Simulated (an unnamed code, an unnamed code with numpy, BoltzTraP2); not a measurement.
# Band extrema and thermoelectric coefficients of SrTlBr3 (invented, started as perovskite), part 3 of 4

Aim: where do the bands of SrTlBr3 (invented, started as perovskite) have their extrema, how heavy are electrons and holes, and what Seebeck coefficient follows?

unnamed code; DFT LDA, scalar-relativistic, plane waves, PAW.

So far, gap on the ground-state mesh (eV): step 2 (a first look on a coarse mesh) 2.76; step 3 (relaxing cell and atoms, smearing width 0.02 eV) 2.96; step 7 (smearing width 0.01 eV, other band count) 2.96.

## Step 8: Boltzmann transport at constant relaxation time

The bands are interpolated by star functions and summed on a fine mesh. With rigid bands and one relaxation time τ, the Seebeck coefficient is free of τ and the conductivities scale with it.

This step: DFT LDA, scalar-relativistic, plane waves, PAW (unnamed code with numpy post-processing).

Numbers from this step:

* hole density-of-states mass at 300 K: 8.17 m_e, all valleys
* electron density-of-states mass at 300 K: 1.02 m_e, all valleys; rough where light
* gap used: 2.96 eV

Rigid bands, constant relaxation time; rows that the mesh does not resolve are left out; x, y and z agree. Transport, by row, the first 40 of 48 rows:

```
T (K)  doping (cm^-3, + holes)  mu - E_VBM (eV)  S x (uV/K)  sigma/tau x (1/(Ω m s))  kappa_e/tau x (W/(m K s))  S² sigma/tau x (W/(m K² s))  R_H, B along z (cm³/C)  Lorenz number (1e-8 V²/K²)  conductivity mass (m_e)  minority/majority carriers  mean S with tau ~ 1/DOS (uV/K)
  300                 -1.00e21            3.242       -45.2                  3.67e19                    2.88e14                      7.49e10                -0.00539                        2.62                    0.767                    2.00e-55                            17.9
  300                 -3.00e20            3.105       -68.6                  1.43e19                    9.67e13                      6.74e10                 -0.0204                        2.25                    0.591                    1.40e-52                           -32.5
  300                 -1.00e20            3.026      -124.4                  5.27e18                    3.24e13                      8.16e10                 -0.0617                        2.05                    0.535                    8.50e-51                             -84
  300                 -3.00e19            2.974      -209.7                  1.64e18                    9.37e12                      7.23e10                  -0.206                         1.9                    0.514                    2.20e-49                          -163.6
  300                 -1.00e19            2.939      -298.4                  5.54e17                    3.06e12                      4.93e10                  -0.619                        1.84                    0.509                    2.50e-48                          -249.7
  300                 -3.00e18            2.905        -400                  1.67e17                    9.12e11                      2.67e10                   -2.06                        1.82                    0.507                    3.10e-47                          -350.1
  300                 -1.00e18            2.876        -494                  5.57e16                    3.03e11                      1.36e10                   -6.19                        1.82                    0.506                    2.80e-46                          -443.8
  300                 -1.00e17            2.816      -692.1                  5.57e15                    3.03e10                       2.67e9                   -61.9                        1.81                    0.506                    2.90e-44                          -641.8
  300                  1.00e17           0.2243       919.5                  1.52e15                     6.69e9                       1.29e9                    50.5                        1.47                     1.85                    2.90e-44                           911.7
  300                  1.00e18           0.1648       721.1                  1.52e16                    6.70e10                       7.92e9                    5.05                        1.47                     1.85                    2.90e-46                           713.3
  300                  3.00e18           0.1363       626.5                  4.57e16                    2.01e11                      1.79e10                    1.68                        1.47                     1.85                    3.20e-47                           618.6
  300                  1.00e19            0.105       522.7                  1.52e17                    6.71e11                      4.16e10                   0.505                        1.47                     1.85                    2.80e-48                           514.9
  300                  3.00e19           0.0762       428.1                  4.56e17                    2.02e12                      8.36e10                   0.168                        1.48                     1.85                    3.10e-49                           420.4
  300                  1.00e20           0.0436       324.7                  1.52e18                    6.81e12                      1.60e11                  0.0506                         1.5                     1.86                    2.60e-50                           317.3
  300                  3.00e20           0.0109         231                  4.50e18                    2.11e13                      2.40e11                  0.0169                        1.56                     1.88                    2.50e-51                           224.4
  300                  1.00e21          -0.0365       132.4                  1.45e19                    7.66e13                      2.54e11                 0.00513                        1.76                     1.94                    1.20e-52                           127.9
  600                 -1.00e21            3.214       -90.9                  3.46e19                    4.90e14                      2.86e11                -0.00509                        2.36                    0.814                    1.30e-27                            -5.1
  600                 -3.00e20             3.08      -135.7                  1.31e19                    1.73e14                      2.40e11                 -0.0201                        2.21                    0.648                    5.50e-26                           -69.4
  600                 -1.00e20            2.991      -207.4                  4.75e18                    5.78e13                      2.04e11                 -0.0617                        2.03                    0.594                    9.40e-25                          -145.5
  600                 -3.00e19            2.915      -302.3                  1.47e18                    1.72e13                      1.34e11                  -0.206                        1.95                    0.575                    1.40e-23                          -240.7
  600                 -1.00e19            2.854      -394.3                  4.95e17                    5.70e12                      7.70e10                   -0.62                        1.92                    0.569                    1.30e-22                          -332.7
  600                 -3.00e18            2.791      -497.1                  1.49e17                    1.71e12                      3.68e10                   -2.07                        1.91                    0.567                    1.50e-21                          -435.4
  600                 -1.00e18            2.733      -591.5                  4.97e16                    5.69e11                      1.74e10                    -6.2                        1.91                    0.567                    1.40e-20                          -529.8
  600                 -1.00e17            2.614      -789.8                  4.98e15                    5.69e10                       3.10e9                     -62                        1.91                    0.566                    1.40e-18                          -728.1
  600                  1.00e17           0.4876       981.9                  1.42e15                    1.19e10                       1.36e9                      51                         1.4                     1.99                    1.40e-18                           971.5
  600                  1.00e18           0.3685       783.5                  1.42e16                    1.19e11                       8.69e9                     5.1                         1.4                     1.99                    1.40e-20                           773.1
  600                  3.00e18           0.3117       688.8                  4.25e16                    3.56e11                      2.01e10                     1.7                         1.4                     1.99                    1.50e-21                           678.4
  600                  1.00e19           0.2493       585.1                  1.42e17                    1.19e12                      4.84e10                    0.51                         1.4                     1.99                    1.40e-22                           574.7
  600                  3.00e19           0.1921       490.4                  4.24e17                    3.57e12                      1.02e11                    0.17                         1.4                     1.99                    1.50e-23                             480
  600                  1.00e20           0.1285       386.8                  1.41e18                    1.19e13                      2.11e11                   0.051                        1.41                        2                    1.30e-24                           376.3
  600                  3.00e20           0.0677       292.4                  4.21e18                    3.63e13                      3.60e11                   0.017                        1.44                     2.01                    1.40e-25                           281.8
  600                  1.00e21          -0.0091         190                  1.38e19                    1.26e14                      4.97e11                  0.0051                        1.53                     2.05                    9.20e-27                           178.5
  900                 -1.00e21             3.18      -125.9                  3.17e19                    5.63e14                      5.03e11                -0.00473                        1.97                    0.888                    3.10e-18                           -38.6
  900                 -3.00e20            3.036      -192.8                  1.14e19                    2.07e14                      4.25e11                 -0.0193                        2.01                    0.739                    6.60e-17                            -110
  900                 -1.00e20             2.93      -272.5                  4.10e18                    7.25e13                      3.04e11                 -0.0601                        1.97                    0.688                    7.80e-16                          -193.4
  900                 -3.00e19            2.828      -370.5                  1.26e18                    2.20e13                      1.73e11                  -0.203                        1.94                     0.67                    9.60e-15                          -292.7
  900                 -1.00e19             2.74      -463.5                  4.24e17                    7.37e12                      9.11e10                   -0.61                        1.93                    0.664                    9.00e-14                          -386.1
  900                 -3.00e18            2.646      -566.6                  1.28e17                    2.21e12                      4.10e10                   -2.03                        1.93                    0.662                    1.00e-12                          -489.3
  900                 -1.00e18            2.561      -661.1                  4.26e16                    7.38e11                      1.86e10                   -6.11                        1.93                    0.662                    9.10e-12                          -583.9
  900                 -1.00e17            2.382      -859.5                  4.26e15                    7.38e10                       3.15e9                   -61.1                        1.93                    0.662                    9.10e-10                          -782.2
```

Mean of the diagonal. Seebeck coefficient against p-type doping:

```
p-type doping (cm^-3)  300 K (μV/K)  600 K (μV/K)  900 K (μV/K)
               1.0e17           920           982          1018
               1.0e18           721           784           820
               3.0e18           626           689           725
               1.0e19           523           585           621
               3.0e19           428           490           526
               1.0e20           325           387           423
               3.0e20           231           292           328
               1.0e21           132           190           225
```

The density of states has structure finer than the step of the table below, so its rows give means over 0.2 eV, whole bins alone (the curve runs from -1.5 to 4.46 eV). Peaks (eV: height): -1.48: 21.2, -1.16: 14.9, -1.00: 9.74, -0.54: 12.1, -0.38: 21.2, 4.28: 9.34.

Density of states against energy, zero at the valence-band maximum; means over each step:

```
energy (eV)  density of states (states/eV/cell)
       -1.4                                14.5
       -1.2                                9.76
       -1.0                                8.22
       -0.8                                6.43
       -0.6                                10.6
       -0.4                                14.1
       -0.2                                5.30
        0.0                                2.31
        0.2                                   0
        0.4                                   0
        0.6                                   0
        0.8                                   0
        1.0                                   0
        1.2                                   0
        1.4                                   0
        1.6                                   0
        1.8                                   0
        2.0                                   0
        2.2                                   0
        2.4                                   0
        2.6                                   0
        2.8                                   0
        3.0                               0.251
        3.2                                1.15
        3.4                                3.89
        3.6                                2.61
        3.8                                4.14
        4.0                                6.13
        4.2                                8.01
```

Settings: bands on 10×10×10 points, 416 star functions (5 a point), sums on 70×70×70; no shift of the gap.

The thermal density-of-states mass of electrons, 1.0 mₑ, agrees with 0.99 mₑ from the curvature and the valley count.

## Step 9: BoltzTraP2

BoltzTraP2 reads the same dense bands, as an independent check.

This step: DFT LDA, scalar-relativistic, plane waves, PAW; rigid bands, constant relaxation time (BoltzTraP2 26.3.1).

Command:

```
> btp2 -vv -n 4 interpolate -m 10 -e -0.2 -E 0.2 boltztrap.boltztrap
> btp2 -vv -n 4 integrate interpolation.bt2 300:801:250
```

Numbers of over 12 decimals in the logs are rounded to 6 here.

Output:

```text
[... loader messages cut ...]
INFO    │ successfully loaded a VASP calculation
INFO    │ Fermi energy: 0.130141
INFO    │ Number of independent second-order linear response tensors: 1
INFO    │ Nvalence (before BANDANA) = 44.0
INFO    │ BANDANA output
INFO    │ 13 -0.020281 0.020180 True
INFO    │ 14 0.00374945 0.031952 True
INFO    │ 15 0.00374945 0.032391 True
INFO    │ 16 0.00374945 0.054643 True
INFO    │ 17 0.018598 0.054643 True
INFO    │ 18 0.018694 0.056449 True
INFO    │ 19 0.040961 0.075752 True
INFO    │ 20 0.045950 0.075752 True
INFO    │ 21 0.060823 0.075752 True
INFO    │ 22 0.184530 0.246417 True
INFO    │ 23 0.212072 0.246417 True
INFO    │ 24 0.217632 0.246417 True
INFO    │ 25 0.261933 0.332534 True
INFO    │ 26 0.261933 0.334724 True
INFO    │ 27 0.261933 0.347323 True
INFO    │ 28 0.293572 0.373242 True
INFO    │ 29 0.320248 0.395831 True
INFO    │ 30 0.320248 0.400098 True
INFO    │ Nvalence (after BANDANA chops off low and high lying bands) = 18.0
INFO    │ there are 56 irreducible k points in the input
INFO    │ 560 irreducible k points have been requested
INFO    │ 48 unique rotations
INFO    │ 26880 total k points in the sphere
INFO    │ 740 irreducible k points have been generated
INFO    │ the interpolation took 0.0504 s
INFO    │ about to save the results to <dir>
INFO    │ saving the results took 0.0625 s
INFO    │ successfully loaded a BT2 calculation
INFO    │ Fermi energy: 0.130141
INFO    │ sucessfully loaded interpolation.bt2
INFO    │ rebuilding the bands took 0.38 s
INFO    │ computing the DOS took 0.378 s
INFO    │ smoothing the DOS took 0.000574 s
INFO    │ Temperatures: [300. 550. 800.]
INFO    │ Fermi level from DFT: 0.130141
INFO    │ Refined Fermi level: 0.130150
INFO    │ Intrinsic chemical potential for each T: [0.13014974 0.13014974 0.13014974]
INFO    │ Chemical potentials: [0.00333144 0.00380641 0.00428139 0.00475636 0.00523134 0.00570631
INFO    │  ...
INFO    │ computing the FD moments took 0.211 s
INFO    │ trace output file: interpolation.trace
INFO    │ conductivity/seebeck output file: interpolation.condtens
INFO    │ Hall coefficient output file: interpolation.halltens
INFO    │ JSON output file: interpolation.btj
```

Run time: 4.9 s. Hardware: 4 threads of Arm Neoverse V2, shared host; peak memory 2.6 GiB.

[end of part 3 of 4]

[Launcher and loader lines and one remark on files are left out of these logs.]

[Logs are printed without paths, hosts, clocks, repeated set-up lines and the standing remarks that a program may print on its own settings, such as how far it seeks lower states.]

[Hosts, paths, dates, database ids (printed as entryN), source tags and the programs' standing remarks are cut or masked in the printed files.]
